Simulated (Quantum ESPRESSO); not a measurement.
# CH2 on Zr(0001), fcc start, 2x2 cell: photoemission fingerprints, part 5 of 8

Wanted: core-level shifts and unfolded surface bands for CH2 on Zr(0001), fcc start, 2x2 cell.

Quantum ESPRESSO 7.5; DFT, PBE, plane waves, ultrasoft GBRV pseudopotentials, scalar-relativistic.

So far, work function, upper face (eV): step 2 (the clean face: planar potential) 4.16; step 6 (19 atoms, operation self-consistent run) 3.72.

## Step 7: Projected DOS and spectra (continued)

Maxima picked by a test of local sharpness, so broad peaks and shoulders can be missing; peaks within 0.45 eV of a curve's cut are left out. Valence peaks, by row:

| photon energy (eV) | binding energy (eV) | height (% of the maximum within 13 eV) | main shell | its share (%) |
| --- | --- | --- | --- | --- |
| 21.2 | 7.046 | 9.62 | C 2p | 56.28 |
| 21.2 | 4.496 | 10.07 | C 2p | 46.37 |
| 21.2 | 1.846 | 77.76 | Zr 4d | 97.79 |
| 21.2 | 0.7956 | 100 | Zr 4d | 98.89 |
| 21.2 | 0.1456 | 78.99 | Zr 4d | 98.85 |
| 40.8 | 26.75 | 228.4 | Zr 4p | 99.13 |
| 40.8 | 12.65 | 13.72 | C 2s | 57.73 |
| 40.8 | 7.046 | 27.77 | C 2p | 71.56 |
| 40.8 | 4.496 | 25.95 | C 2p | 66.07 |
| 40.8 | 1.796 | 82.42 | Zr 4d | 92.11 |
| 40.8 | 0.7956 | 100 | Zr 4d | 96.6 |
| 40.8 | 0.1456 | 79.94 | Zr 4d | 96.76 |
| 1487 | 26.75 | 705.6 | Zr 4p | 99.7 |
| 1487 | 12.65 | 5.699 | C 2s | 47.55 |
| 1487 | 4.496 | 7.298 | Zr 4d | 51.37 |
| 1487 | 1.846 | 78.09 | Zr 4d | 92.67 |
| 1487 | 0.7956 | 100 | Zr 4d | 95.19 |
| 1487 | 0.1456 | 79.73 | Zr 4d | 94.51 |
| 5415 | 26.75 | 2186 | Zr 4p | 99.81 |
| 5415 | 12.65 | 11.56 | Zr 4p | 53.82 |
| 5415 | 7.046 | 5.582 | Zr 4p | 57.25 |
| 5415 | 4.496 | 17.69 | Zr 5s | 57.43 |
| 5415 | 1.846 | 86.25 | Zr 4d | 71.46 |
| 5415 | 0.7956 | 100 | Zr 4d | 81.57 |
| 5415 | 0.1456 | 81.2 | Zr 4d | 79.76 |
| 8048 | 26.75 | 2900 | Zr 4p | 99.8 |
| 8048 | 12.65 | 14.75 | Zr 4p | 55.97 |
| 8048 | 7.046 | 7.264 | Zr 4p | 58.36 |
| 8048 | 4.496 | 26.12 | Zr 5s | 67.31 |
| 8048 | 2.546 | 87.05 | Zr 5s | 50.63 |
| 8048 | 2.146 | 90.19 | Zr 4d | 48.72 |
| 8048 | 1.896 | 93.84 | Zr 4d | 56.9 |
| 8048 | 0.7956 | 100 | Zr 4d | 72.2 |
| 8048 | 0.1456 | 81.78 | Zr 4d | 70.15 |

The intensity has structure finer than the step of the table below, so its rows give means over 1 eV, whole bins alone (the curve runs from -29.3 to 1.38 eV). Peaks (eV: height): C K -7.0: 99.6, -4.5: 95.0, -3.0: 89.3; C K, E along x -7.0: 294; C K, E along y -3.0: 238; C K, E along z -4.5: 265; Zr L-beta2 -1.1: 100.0.

Shapes are the site's partial DOS without matrix elements, which overweights lines from ligand s bands. The intensity by emission energy less the core level's binding energy, zero at the Fermi level; means over each step; values in % of the unpolarised maximum:

| emission energy less the core level's binding energy (eV) | C K | C K, E along x | C K, E along y | C K, E along z | Zr L-beta2 |
| --- | --- | --- | --- | --- | --- |
| -28 | 1.48 | 1.86 | 1.15 | 1.41 | 1.08 |
| -27 | 2.90 | 3.73 | 2.43 | 2.53 | 1.48 |
| -26 | 1.81 | 2.39 | 1.65 | 1.39 | 1.27 |
| -25 | 0.643 | 0.850 | 0.571 | 0.505 | 0.808 |
| -24 | 0.313 | 0.417 | 0.257 | 0.266 | 0.547 |
| -23 | 0.211 | 0.285 | 0.159 | 0.190 | 0.437 |
| -22 | 0.173 | 0.237 | 0.119 | 0.164 | 0.395 |
| -21 | 0.161 | 0.222 | 0.101 | 0.159 | 0.386 |
| -20 | 0.162 | 0.226 | 0.0937 | 0.167 | 0.398 |
| -19 | 0.175 | 0.243 | 0.0929 | 0.188 | 0.424 |
| -18 | 0.198 | 0.273 | 0.0971 | 0.225 | 0.463 |
| -17 | 0.238 | 0.317 | 0.106 | 0.290 | 0.518 |
| -16 | 0.306 | 0.382 | 0.122 | 0.415 | 0.593 |
| -15 | 0.453 | 0.476 | 0.154 | 0.729 | 0.703 |
| -14 | 1.03 | 0.616 | 0.265 | 2.23 | 0.886 |
| -13 | 4.06 | 0.837 | 0.812 | 10.5 | 1.16 |
| -12 | 3.30 | 1.21 | 0.682 | 8.01 | 1.30 |
| -11 | 1.34 | 1.92 | 0.331 | 1.78 | 1.40 |
| -10 | 1.66 | 3.56 | 0.349 | 1.09 | 1.67 |
| -9 | 3.62 | 9.20 | 0.451 | 1.21 | 2.15 |
| -8 | 24.1 | 69.7 | 0.642 | 1.81 | 3.00 |
| -7 | 82.8 | 244 | 1.02 | 3.67 | 4.32 |
| -6 | 23.9 | 52.9 | 2.06 | 16.8 | 6.38 |
| -5 | 58.8 | 8.29 | 8.06 | 160 | 11.1 |
| -4 | 73.4 | 4.00 | 56.7 | 159 | 22.0 |
| -3 | 79.3 | 3.53 | 205 | 29.3 | 48.1 |
| -2 | 43.8 | 3.97 | 111 | 16.5 | 83.6 |
| -1 | 26.2 | 4.48 | 55.6 | 18.3 | 97.4 |
| 0 | 10.8 | 2.98 | 17.0 | 11.4 | 66.8 |

Sums over each group's atoms; left-over states aren't shared out by site. Site centres, by row:

| group | element | shell | occupied states | centre of occupied part (eV) | centre up to the window's top (eV) |
| --- | --- | --- | --- | --- | --- |
| adsorbate | H | 1s | 1.532 | -8.841 | -8.457 |
| adsorbate | C | 2s | 1.102 | -11.74 | -11.54 |
| adsorbate | C | 2p | 3.47 | -5.033 | -4.772 |
| layer 1 | Zr | 5s | 1.86 | -4.323 | -3.931 |
| layer 1 | Zr | 4p | 23.24 | -26.87 | -26.87 |
| layer 1 | Zr | 5p | 3.212 | -5.637 | -3.611 |
| layer 1 | Zr | 4d | 11.42 | -2.006 | -0.8545 |
| layer 2 | Zr | 5s | 1.721 | -4.432 | -4.193 |
| layer 2 | Zr | 4p | 23.18 | -26.58 | -26.58 |
| layer 2 | Zr | 5p | 3.472 | -5.608 | -4.001 |
| layer 2 | Zr | 4d | 11.69 | -1.857 | -0.867 |
| layer 3 | Zr | 5s | 1.725 | -4.349 | -4.101 |
| layer 3 | Zr | 4p | 23.23 | -26.7 | -26.7 |
| layer 3 | Zr | 5p | 3.477 | -5.522 | -3.844 |
| layer 3 | Zr | 4d | 11.56 | -1.816 | -0.8518 |
| other layers | Zr | 5s | 2.014 | -3.546 | -3.244 |
| other layers | Zr | 4p | 23.39 | -27.02 | -27.02 |
| other layers | Zr | 5p | 3.137 | -4.727 | -2.608 |
| other layers | Zr | 4d | 11.41 | -1.503 | -0.5827 |

Shapes are the site's partial DOS without matrix elements, which overweights lines from ligand s bands. Emission peaks, by row:

| line | energy (eV) | height (%) |
| --- | --- | --- |
| C K | -12.6 | 5.435 |
| C K | -7.046 | 100 |
| C K | -4.496 | 95.22 |
| C K | -3.046 | 89.57 |
| C K, E along x | -7.046 | 295.7 |
| C K, E along y | -2.996 | 237.7 |
| C K, E along z | -12.65 | 14.32 |
| C K, E along z | -4.496 | 265.4 |
| C K, E along z | -0.5956 | 20.77 |
| Zr L-beta2 | -1.096 | 100 |

Recipe: projected DOS times atomic cross section and asymmetry factor (linear light, 54.7° from the polarisation), occupied states only, Fermi edge at 300 K, a Lorentzian width of 0.05 eV growing by 0.05 eV per eV of binding energy, and a resolution of 0.1 eV. Each atom is damped by exp[−depth/(λ cos θ)], θ = 30° from the normal, λ from the universal curve. Curves are cut 10 eV under the photon energy, above any shell that the free atom's threshold puts out of reach, or at the lower edge of the window: 11.2 eV at 21.2 eV, 29.3 eV at 40.8 eV, 29.3 eV at 1486.7 eV, 29.3 eV at 5414.7 eV and 29.3 eV at 8047.8 eV. Matrix elements of the solid and inelastic losses aren't modelled, nor non-dipole terms, which matter above 3 keV.

How the area divides among the shells (%):

| shell | 21.2 eV | 40.8 eV | 1486.7 eV | 5414.7 eV | 8047.8 eV |
| --- | --- | --- | --- | --- | --- |
| C 2p | 5.7 | 6.1 | 0.0 | 0.0 | 0.0 |
| Zr 5s | 0.1 | 0.2 | 0.7 | 1.4 | 1.8 |
| Zr 4p | 0.0 | 64.6 | 87.5 | 94.7 | 95.4 |
| Zr 4d | 92.5 | 26.5 | 11.1 | 3.3 | 2.2 |

Cross sections used, in Mb an electron:

| shell | 21.2 eV | 40.8 eV | 1486.7 eV | 5414.7 eV | 8047.8 eV |
| --- | --- | --- | --- | --- | --- |
| C 2p | 2.7 | 0.84 | 9.8e-6 | 5.9e-8 | 1.2e-8 |
| Zr 5s | 0.033 | 0.038 | 2.2e-4 | 1.8e-5 | 7.7e-6 |
| Zr 4p | - | 1.0 | 0.0024 | 1.1e-4 | 3.5e-5 |
| Zr 4d | 5.5 | 0.79 | 5.6e-4 | 6.9e-6 | 1.5e-6 |

At the Fermi level the DOS is 26.24 states/eV a cell, and on the broadened curves Zr 4d holds 80 % of the total there.

Measured cost of this study's runs, whether or not they are used above (PBE, Zr16H2C, 19 atoms, k-mesh 6×6×1, cutoff 544.2 eV), all on 8 MPI ranks of Arm Neoverse V2, shared host:

| program | run | wall time |
| --- | --- | --- |
| Quantum ESPRESSO's pw.x | SCF | 9.6 min |
| Quantum ESPRESSO's projwfc.x | projections | 8.2 s |

Each time is that of one step. Some steps read the files of earlier runs, which need not all be listed here.

[end of part 5 of 8]

[Hosts, paths, dates, database ids (printed as entryN), source tags and the programs' standing remarks are cut or masked in the printed files.]

[Maps of the electrostatic potential energy from the unnamed code leave out the sawtooth potential of an applied field or a dipole correction, so their vacuum need not be flat; work functions include it.]
